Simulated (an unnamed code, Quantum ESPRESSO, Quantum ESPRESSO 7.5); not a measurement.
# Work function of Al(111), 5 layers, one monolayer of Se on top sites

How much energy does it take to lift an electron out of Al(111), 5 layers, one monolayer of Se on top sites, and how far do the settings matter?

Method: plane-wave DFT, PBE, GBRV ultrasoft pseudopotentials (geometry and cross-check by the unnamed code with PAW datasets; geometry under PBE), in Quantum ESPRESSO 7.5.

### 1. Set-up

The cell holds 6 atoms: 5 Al and 1 Se. Its edges and angles: a = 2.864 Å, b = 2.864 Å, c = 28.353 Å, α = 90.0°, β = 90.0°, γ = 60.0°. It derives from Al. Vacuum lies along c.

### 2. Relaxation with the unnamed code

The geometry comes first, from a plane-wave PAW code, so that the later runs on this slab share one structure.

Input file input.yaml:

```yaml
crystal:
  lattice:
    - [2.8637824638, 0.0, 0.0]
    - [1.4318912319, 2.4801083646, 0.0]
    - [0.0, 0.0, 28.3530743609]
  atoms:
    - { symbol: Al, position: [0.6666666667, 0.6666666667, 0.2927372141] }
    - { symbol: Al, position: [0.0, 0.0, 0.3752068807] }
    - { symbol: Al, position: [0.3333333333, 0.3333333333, 0.4576765474] }
    - { symbol: Al, position: [0.6666666667, 0.6666666667, 0.540146214] }
    - { symbol: Al, position: [0.0, 0.0, 0.6226158806] }
    - { symbol: Se, position: [0.0, 0.0, 0.7076154813] }
kpoints:
  mp_grid: { grid: [12, 12, 1] }
hamiltonian:
  xc: pbe
scf:
  occupations: { method: fermi_dirac, width: 0.1 }
  convergence: { dr2_threshold: 1.0e-08 }
efield:
  axis: 3
  dipole_correction: true
  ramp_position: 0.97
  ramp_width: 0.04
relax:
  f_tol: 0.01
  constraints: [{ sites: [0, 1, 2] }]
output:
  write_potential: true
  write_density: true
  volumetric_format: npy
```

Command:

```console
dft run input.yaml --threads 2 --pin off --max-ram 4096MiB --backend cpu --events-out ev --progress --plain --runs-dir out
```

Numbers of over 12 decimals in the logs are rounded to 6 here.

Output:

```text
Engine: dft, aarch64-unknown-linux-gnu
Pseudopotentials: kind: paw
Pseudopotential: Al, paw, valence charge 3, recommended cutoff 420 eV (normal), Al.paw
Pseudopotential: Se, paw, valence charge 16, recommended cutoff 420 eV (normal), Se.paw
Functional definition: PBE
  parameter kappa = 0.804
  parameter beta = 0.066725
  exchange = pbe_x(kappa = kappa, mu = beta*pi^2/3)
  correlation = pbe_c(beta = beta)
Crystal: 6 atoms, lattice volume = 201.377 Å³
Basis set: ecut = 420 eV, 3959 PW (Γ), exchange–correlation on 40×40×384 points (8 copies of the dense FFT grid, shifted against one another)
Bands: 22, of which v1, the nominal top of the filled ones, is band 16 counted from 1 (15 counted from 0)
Symmetry: 6 space group operations
Space group: P3m1 (ITA 156), of the structure as read, at distance tolerance 5.9e-5 Å
k-points: 19 of 144 (time reversal used)
Non-local potential: Al, projectors of the file, l = 0: 2, l = 1: 2, l = 2: 1
Non-local potential: Se, projectors of the file, l = 0: 2, l = 1: 2, l = 2: 3, l = 3: 1
PAW form: soft (Blöchl's): semilocal exchange-correlation on the pseudo side does not see the compensation charge
PAW one-centre angular grid: Al, 110 points (default); XC on 64 Gauss nodes
PAW one-centre angular grid: Se, 590 points (default); XC on 64 Gauss nodes
Initial density: superposition of atomic densities (neutral atoms: chi_scale 0, normalization atom), corrected by the library's trained network
Initial wavefunctions: pseudopotential atomic-orbital guess
Functional: x = pbe(κ = 0.804, μ = 0.219515), c = pbe(β = 0.066725)
SCF iter   1: F=—  HF=-8156.067930 eV  |F-HF|=—  |Δ(HF+E_count)|=         —  Δρ=3.91e-3  dr2=1.14e0  ethr=1.77e-3  p=-0.031 e·Å  D=-2.77e-2 V/Å  ΔV_dip=0.78 eV  dr2_dipole=5.94e-1  V_vac-E_F(+/−)=4.67/3.89 eV  ⟨swp⟩=8.8  Hψ=2605  notcnv=0
efield: sawtooth ramp at fractional position 0.9700 (set: `efield.ramp_position`, or a place that a band, a saddle search or an elastic batch's reference lends), width 0.0400; the density the first Hamiltonian is built on has a dipole p = -0.031 e·Å; the dipole correction subtracts the counter field D = -2.77e-2 V/Å, which shifts the + side's vacuum level by +0.78 eV against the − side's; the planar-averaged density in the ramp window peaks in size at 5.7e-5 e/Å³
preconditioner: auto → LDOS  [metal: Δε(μ)=0.138 eV  Ē_g=7.571 eV  σ=0.100 eV  W_gap=0.32  n_scr=18 (ndim 8)  ℏωp=12.0 eV  f_vac=0.437  D(μ)=2.73/eV (n_scr^D=14)  β→1.0]
SCF iter   2: F=—  HF=-8156.042103 eV  |F-HF|=—  |Δ(HF+E_count)|=   2.58e-2  Δρ=9.39e-4  dr2=2.46e-2  ethr=1.77e-3  p=-0.014 e·Å  D=-1.26e-2 V/Å  ΔV_dip=0.36 eV  dr2_dipole=1.49e-2  V_vac-E_F(+/−)=4.37/4.02 eV  ⟨swp⟩=1.5  Hψ=613  notcnv=0  defer=8
SCF iter   3: F=—  HF=-8156.042093 eV  |F-HF|=—  |Δ(HF+E_count)|=   9.40e-6  Δρ=2.37e-4  dr2=7.79e-4  ethr=7.92e-5  p=-0.017 e·Å  D=-1.49e-2 V/Å  ΔV_dip=0.42 eV  dr2_dipole=9.29e-5  V_vac-E_F(+/−)=4.43/4.00 eV  ⟨swp⟩=1.9  Hψ=505  notcnv=0  defer=8
SCF iter   4: F=—  HF=-8156.042096 eV  |F-HF|=—  |Δ(HF+E_count)|=   2.39e-6  Δρ=5.86e-5  dr2=2.77e-5  ethr=2.51e-6  p=-0.016 e·Å  D=-1.43e-2 V/Å  ΔV_dip=0.40 eV  dr2_dipole=6.70e-9  V_vac-E_F(+/−)=4.41/4.00 eV  ⟨swp⟩=2.1  Hψ=605  notcnv=0  defer=8
SCF iter   5: F=—  HF=-8156.042167 eV  |F-HF|=—  |Δ(HF+E_count)|=   7.11e-5  Δρ=1.38e-5  dr2=1.12e-6  ethr=8.95e-8  p=-0.016 e·Å  D=-1.43e-2 V/Å  ΔV_dip=0.41 eV  dr2_dipole=8.73e-8  V_vac-E_F(+/−)=4.41/4.00 eV  ⟨swp⟩=2.3  Hψ=610  notcnv=0  defer=8
SCF iter   6: F=—  HF=-8156.042192 eV  |F-HF|=—  |Δ(HF+E_count)|=   2.50e-5  Δρ=4.07e-6  dr2=1.49e-7  ethr=3.62e-9  p=-0.016 e·Å  D=-1.43e-2 V/Å  ΔV_dip=0.41 eV  dr2_dipole=1.07e-7  V_vac-E_F(+/−)=4.41/4.00 eV  ⟨swp⟩=2.3  Hψ=639  notcnv=0  defer=8
SCF iter   7: F=—  HF=-8156.042192 eV  |F-HF|=—  |Δ(HF+E_count)|=   5.49e-8  Δρ=1.55e-6  dr2=1.96e-8  ethr=4.79e-10  p=-0.016 e·Å  D=-1.44e-2 V/Å  ΔV_dip=0.41 eV  dr2_dipole=1.16e-10  V_vac-E_F(+/−)=4.41/4.00 eV  ⟨swp⟩=2.1  Hψ=574  notcnv=0  defer=8
SCF iter   8: F=-8156.042192 eV  HF=-8156.042192 eV  |F-HF|=1.46e-10  |Δ(HF+E_count)|=   6.79e-9  Δρ=4.11e-7  dr2=1.25e-9  ethr=3.23e-11  p=-0.016 e·Å  D=-1.44e-2 V/Å  ΔV_dip=0.41 eV  dr2_dipole=3.77e-11  V_vac-E_F(+/−)=4.41/4.00 eV  ⟨swp⟩=9.1  Hψ=2541  notcnv=0
SCF 1 converged in 8 iterations: F = -8156.042192 eV  dr2 = 1.25e-9
  greatest PAW one-centre occupation: 1.000 electrons in one spin orbital (limit 2), on the Se atom at site 5 (counted from 0), in its partial waves of l = 2
relax step   1: F+E_penalty+E_count = -8156.04219194 eV  Δ(F+E_penalty+E_count) = +0.000e0 eV  max|allowed force component| = 7.302e-1 eV/Å  Δτ_max = 0.0000 Å  (8 SCF iters, accepted)
Initial density: handed on by an earlier stage of this run
Initial wavefunctions: those handed on with the density
iter 1 solved again at ethr=2.89e-4 eV; its pass at ethr=3.10e-3 eV (dr2=8.96e-2 eV) is discarded
SCF iter   1: F=—  HF=-8156.081756 eV  |F-HF|=—  |Δ(HF+E_count)|=         —  Δρ=1.55e-3  dr2=8.33e-2  ethr=2.89e-4  p=-0.016 e·Å  D=-1.44e-2 V/Å  ΔV_dip=0.41 eV  dr2_dipole=3.08e-2  V_vac-E_F(+/−)=4.39/3.98 eV  ⟨swp⟩=1.0  Hψ=1527  notcnv=0  defer=8
efield: sawtooth ramp at fractional position 0.9700 (set: `efield.ramp_position`, or a place that a band, a saddle search or an elastic batch's reference lends), width 0.0400; the density the first Hamiltonian is built on has a dipole p = -0.016 e·Å; the dipole correction subtracts the counter field D = -1.44e-2 V/Å, which shifts the + side's vacuum level by +0.41 eV against the − side's; the planar-averaged density in the ramp window peaks in size at 8.6e-6 e/Å³
preconditioner: auto → LDOS  [metal: Δε(μ)=0.190 eV  Ē_g=7.560 eV  σ=0.100 eV  W_gap=0.43  n_scr=18 (ndim 8)  ℏωp=12.0 eV  f_vac=0.437  D(μ)=2.77/eV (n_scr^D=14)  β→1.0]
SCF iter   2: F=—  HF=-8156.078937 eV  |F-HF|=—  |Δ(HF+E_count)|=   2.82e-3  Δρ=6.13e-4  dr2=3.16e-3  ethr=2.69e-4  p=-0.020 e·Å  D=-1.77e-2 V/Å  ΔV_dip=0.50 eV  dr2_dipole=5.74e-5  V_vac-E_F(+/−)=4.50/4.00 eV  ⟨swp⟩=1.9  Hψ=508  notcnv=0  defer=8
SCF iter   3: F=—  HF=-8156.078486 eV  |F-HF|=—  |Δ(HF+E_count)|=   4.52e-4  Δρ=3.47e-4  dr2=1.04e-3  ethr=1.02e-5  p=-0.017 e·Å  D=-1.52e-2 V/Å  ΔV_dip=0.43 eV  dr2_dipole=1.91e-6  V_vac-E_F(+/−)=4.43/4.00 eV  ⟨swp⟩=3.3  Hψ=914  notcnv=0  defer=8
SCF iter   4: F=—  HF=-8156.078292 eV  |F-HF|=—  |Δ(HF+E_count)|=   1.94e-4  Δρ=8.45e-5  dr2=7.99e-5  ethr=3.35e-6  p=-0.018 e·Å  D=-1.60e-2 V/Å  ΔV_dip=0.45 eV  dr2_dipole=1.45e-6  V_vac-E_F(+/−)=4.46/4.00 eV  ⟨swp⟩=2.0  Hψ=538  notcnv=0  defer=8
[...]
preconditioner: auto → LDOS  [metal: Δε(μ)=0.202 eV  Ē_g=7.535 eV  σ=0.100 eV  W_gap=0.44  n_scr=18 (ndim 8)  ℏωp=12.0 eV  f_vac=0.433  D(μ)=2.76/eV (n_scr^D=14)  β→1.0]
SCF iter   2: F=—  HF=-8156.086920 eV  |F-HF|=—  |Δ(HF+E_count)|=   1.05e-3  Δρ=3.85e-4  dr2=1.08e-3  ethr=3.55e-5  p=-0.021 e·Å  D=-1.88e-2 V/Å  ΔV_dip=0.53 eV  dr2_dipole=2.37e-4  V_vac-E_F(+/−)=4.55/4.02 eV  ⟨swp⟩=2.3  Hψ=630  notcnv=0  defer=8
SCF iter   3: F=—  HF=-8156.086861 eV  |F-HF|=—  |Δ(HF+E_count)|=   5.88e-5  Δρ=7.49e-5  dr2=3.69e-5  ethr=3.49e-6  p=-0.020 e·Å  D=-1.81e-2 V/Å  ΔV_dip=0.51 eV  dr2_dipole=4.38e-6  V_vac-E_F(+/−)=4.53/4.02 eV  ⟨swp⟩=2.1  Hψ=597  notcnv=0  defer=8
SCF iter   4: F=—  HF=-8156.086902 eV  |F-HF|=—  |Δ(HF+E_count)|=   4.11e-5  Δρ=3.28e-5  dr2=6.22e-6  ethr=1.19e-7  p=-0.020 e·Å  D=-1.82e-2 V/Å  ΔV_dip=0.52 eV  dr2_dipole=1.30e-7  V_vac-E_F(+/−)=4.54/4.02 eV  ⟨swp⟩=2.3  Hψ=717  notcnv=0  defer=8
SCF iter   5: F=—  HF=-8156.086924 eV  |F-HF|=—  |Δ(HF+E_count)|=   2.18e-5  Δρ=5.06e-6  dr2=3.36e-7  ethr=2.01e-8  p=-0.020 e·Å  D=-1.82e-2 V/Å  ΔV_dip=0.52 eV  dr2_dipole=1.01e-7  V_vac-E_F(+/−)=4.53/4.02 eV  ⟨swp⟩=2.5  Hψ=696  notcnv=0  defer=8
SCF iter   6: F=—  HF=-8156.086924 eV  |F-HF|=—  |Δ(HF+E_count)|=   2.91e-8  Δρ=1.68e-6  dr2=1.54e-8  ethr=1.08e-9  p=-0.020 e·Å  D=-1.82e-2 V/Å  ΔV_dip=0.52 eV  dr2_dipole=2.47e-10  V_vac-E_F(+/−)=4.53/4.02 eV  ⟨swp⟩=2.3  Hψ=716  notcnv=0  defer=8
SCF iter   7: F=-8156.086924 eV  HF=-8156.086924 eV  |F-HF|=1.27e-10  |Δ(HF+E_count)|=   2.26e-8  Δρ=4.24e-7  dr2=2.03e-9  ethr=3.23e-11  p=-0.020 e·Å  D=-1.82e-2 V/Å  ΔV_dip=0.52 eV  dr2_dipole=3.34e-10  V_vac-E_F(+/−)=4.53/4.02 eV  ⟨swp⟩=9.0  Hψ=2546  notcnv=0
SCF 3 converged in 7 iterations: F = -8156.086924 eV  dr2 = 2.03e-9
relax step   3: F+E_penalty+E_count = -8156.08692403 eV  Δ(F+E_penalty+E_count) = -8.620e-3 eV  max|allowed force component| = 2.483e-2 eV/Å  Δτ_max = 0.0780 Å  (7 SCF iters, accepted)
[...]
relax step   4: F+E_penalty+E_count = -8156.08705660 eV  Δ(F+E_penalty+E_count) = -1.326e-4 eV  max|allowed force component| = 1.290e-2 eV/Å  Δτ_max = 0.0166 Å  (6 SCF iters, accepted)
SCF iter   1: F=—  HF=-8156.087027 eV  |F-HF|=—  |Δ(HF+E_count)|=         —  Δρ=6.33e-5  dr2=6.59e-5  ethr=9.42e-7  p=-0.020 e·Å  D=-1.82e-2 V/Å  ΔV_dip=0.51 eV  dr2_dipole=4.19e-7  V_vac-E_F(+/−)=4.54/4.02 eV  ⟨swp⟩=2.0  Hψ=903  notcnv=0  defer=8
efield: sawtooth ramp at fractional position 0.9700 (set: `efield.ramp_position`, or a place that a band, a saddle search or an elastic batch's reference lends), width 0.0400; the density the first Hamiltonian is built on has a dipole p = -0.020 e·Å; the dipole correction subtracts the counter field D = -1.82e-2 V/Å, which shifts the + side's vacuum level by +0.51 eV against the − side's; the planar-averaged density in the ramp window peaks in size at 1.0e-5 e/Å³
preconditioner: auto → LDOS  [metal: Δε(μ)=0.190 eV  Ē_g=7.538 eV  σ=0.100 eV  W_gap=0.42  n_scr=18 (ndim 8)  ℏωp=12.0 eV  f_vac=0.433  D(μ)=2.77/eV (n_scr^D=14)  β→1.0]
SCF iter   2: F=—  HF=-8156.087060 eV  |F-HF|=—  |Δ(HF+E_count)|=   3.28e-5  Δρ=4.37e-5  dr2=1.35e-5  ethr=2.12e-7  p=-0.020 e·Å  D=-1.82e-2 V/Å  ΔV_dip=0.52 eV  dr2_dipole=4.21e-8  V_vac-E_F(+/−)=4.54/4.02 eV  ⟨swp⟩=2.1  Hψ=667  notcnv=0  defer=8
SCF iter   3: F=—  HF=-8156.087059 eV  |F-HF|=—  |Δ(HF+E_count)|=   8.66e-7  Δρ=7.97e-6  dr2=5.42e-7  ethr=4.35e-8  p=-0.020 e·Å  D=-1.82e-2 V/Å  ΔV_dip=0.51 eV  dr2_dipole=4.16e-9  V_vac-E_F(+/−)=4.54/4.02 eV  ⟨swp⟩=2.1  Hψ=584  notcnv=0  defer=8
SCF iter   4: F=—  HF=-8156.087079 eV  |F-HF|=—  |Δ(HF+E_count)|=   1.97e-5  Δρ=2.15e-6  dr2=3.72e-8  ethr=1.75e-9  p=-0.020 e·Å  D=-1.82e-2 V/Å  ΔV_dip=0.52 eV  dr2_dipole=2.55e-9  V_vac-E_F(+/−)=4.54/4.02 eV  ⟨swp⟩=2.7  Hψ=681  notcnv=0  defer=8
SCF iter   5: F=-8156.087079 eV  HF=-8156.087079 eV  |F-HF|=1.53e-9  |Δ(HF+E_count)|=   1.41e-8  Δρ=5.31e-7  dr2=7.07e-10  ethr=3.23e-11  p=-0.020 e·Å  D=-1.82e-2 V/Å  ΔV_dip=0.52 eV  dr2_dipole=2.08e-10  V_vac-E_F(+/−)=4.54/4.02 eV  ⟨swp⟩=9.2  Hψ=2519  notcnv=0
SCF 5 converged in 5 iterations: F = -8156.087079 eV  dr2 = 7.07e-10
relax step   5: F+E_penalty+E_count = -8156.08707873 eV  Δ(F+E_penalty+E_count) = -2.214e-5 eV  max|allowed force component| = 8.371e-4 eV/Å  Δτ_max = 0.0024 Å  (5 SCF iters, accepted)
NSCF: frozen V_eff on 19 k-points
the band table was solved once a step of the walk had ended and its energy, with any forces and stress, was formed, with the checks that follow a solve (2732 applications of the Hamiltonian). They found nothing against the state; the energy, forces and stress were not computed again (output.eigenvalues in the input reference)
WARN: The output density's exchange-correlation potential varies sharply where the density is thin. Do not read a vacuum level from v_tot or v_xc, or from such a field of the output density. On a cell that repeats whose density bears no net charge and no dipole along the vacuum's axis use v_es (v_loc + v_h of the components); under efield.dipole_correction with no amplitude use v_es + v_field, which holds any externa [...]
SCF converged after 5 iterations
Free energy (F): -8156.087079 eV
Harris-Foulkes:  -8156.087079 eV  (|F-HF|=1.53e-9)
Internal energy: -8155.995990 eV  (E = F + TS)
E sigma→0 (E₀):  -8156.041535 eV
Entropy (-TS):   -0.091088 eV (-15.181 meV/atom)
Fermi energy:    2.365428 eV
Dipole field:    D = -0.018153 V/Å  (p = -0.020202 e·Å, saw-weighted, corrected)
Work function:   Φ+ = 4.5371 eV   Φ− = 4.0224 eV
Levels:          The Fermi level and band energies are counted from a zero that moves with the ramp; work functions are not
--- Per-component energies (eV) ---
  E_band       = -517.266110
  E_kinetic    = 229.624991
  E_local      = -18856.213108  (includes V_loc(G=0)·N_el)
  E_nonlocal   = -542.731055
  E_hartree    = 9346.057012
  E_xc         = -301.431547
  E_vxc        = -241.039583  (∫ρ·V_xc dr)
  E_paw        = -4248.484475  (= ΣΔE_a)
  E_vpaw       = 199.400432  (= ΣTr[D̂ρ^β])
  E_aug_tail   = -0.000605  (compensation charges beyond the density's cutoff)
  E_efield     = 0.000183  (sawtooth field / dipole correction)
  E_vefield    = 1.574918  (∫n·V_field dr)
  E_ewald      = 6217.182613
  E_smearing   = -0.091088  (= −TS)
  E_closure    = 0.000000  (closes the sum)
  Σ components = -8156.087079   (vs F -8156.087079, Δ=0.00e0)
--- Forces (eV/Å), atoms counted from 1 ---
  atom   1  Al     0.00000000     0.00000000    -0.00475104
  atom   2  Al     0.00000000     0.00000000     0.09946444
  atom   3  Al     0.00000000    -0.00000000    -0.09390621
  atom   4  Al     0.00000000    -0.00000000    -0.00083712
  atom   5  Al     0.00000000    -0.00000000     0.00026103
  atom   6  Se     0.00000000    -0.00000000    -0.00022905
  max |Σ_I F_I| component: 2.04e-6 eV/Å
--- Band table (eV; the first three rows and the last of 19) ---
  k-point 0: bands = [... 12 lower, -0.2746, 2.0174, 4.3645, 5.8798, 5.9487, 5.9487, 6.5585, 6.9049, ... 2 higher]
  k-point 1: bands = [... 12 lower, -0.1253, 2.1661, 4.5139, 4.9083, 5.6694, 6.0399, 6.7151, 7.0667, ... 2 higher]
  k-point 2: bands = [... 12 lower, 0.3134, 2.5395, 2.7817, 4.9450, 5.0149, 6.4833, 7.1155, 7.4431, ... 2 higher]
  k-point 18: bands = [... 12 lower, -0.1329, -0.0572, 0.1863, 0.7640, 0.9584, 1.2809, 2.0631, 3.0119, ... 2 higher]
--- Relaxed structure (5 steps of the walk, 5 accepted, 0 SCFs on fresh bases) ---
  F+E_penalty+E_count = -8156.08707873 eV   max|allowed force component| = 8.371e-4 eV/Å
  atoms:
    - { symbol: Al, position: [0.666667, 0.666667, 0.292737] }
    - { symbol: Al, position: [0.0, 0.0, 0.375207] }
    - { symbol: Al, position: [0.333333, 0.333333, 0.4576765474] }
    - { symbol: Al, position: [0.666667, 0.666667, 0.539451] }
    - { symbol: Al, position: [0, 0, 0.621651] }
    - { symbol: Se, position: [0, 0, 0.711814] }
```

Elapsed: 14 s, on 2 threads of Arm Neoverse V2, shared host; peak memory 0.42 GiB.

Step by step:

```csv
step,energy less that of the first step (eV),largest force component (eV/Å)
1,0.0000,0.7302
2,-0.0361,0.2593
3,-0.0447,0.0248
4,-0.0449,0.0129
5,-0.0449,0.0008
```

Forces are held to the 6 operations that the run works with; a distortion that breaks them can't arise in this run.

The atoms that moved most (Å):

```csv
atom,dx,dy,dz,length
Se6,0.000,0.000,0.119,0.119
Al5,0.000,0.000,-0.027,0.027
Al4,0.000,0.000,-0.020,0.020
```

The relaxation lowers the energy by 7 meV an atom. Held were the atoms numbered 1, 2 and 3; the forces quoted are those on the free ones.

Read from the output:

```
free energy                     : -8156.0871 eV
energy at zero smearing         : -8156.0415 eV
smearing term TS                : 0.09109 eV
Fermi energy                    : 2.365 eV
symmetry operations             : 6
work function of the upper face : 4.537 eV
work function of the lower face : 4.022 eV
dipole along the normal         : -0.02020 e·Å
```

[end of part 1 of 6]

[Logs are printed without paths, hosts, clocks, repeated set-up lines and the standing remarks that a program may print on its own settings, such as how far it seeks lower states.]

[Hosts, paths, dates, database ids (printed as entryN), source tags and the programs' standing remarks are cut or masked in the printed files.]

[Maps of the electrostatic potential energy from the unnamed code leave out the sawtooth potential of an applied field or a dipole correction, so their vacuum need not be flat; planar profiles and work functions include it.]
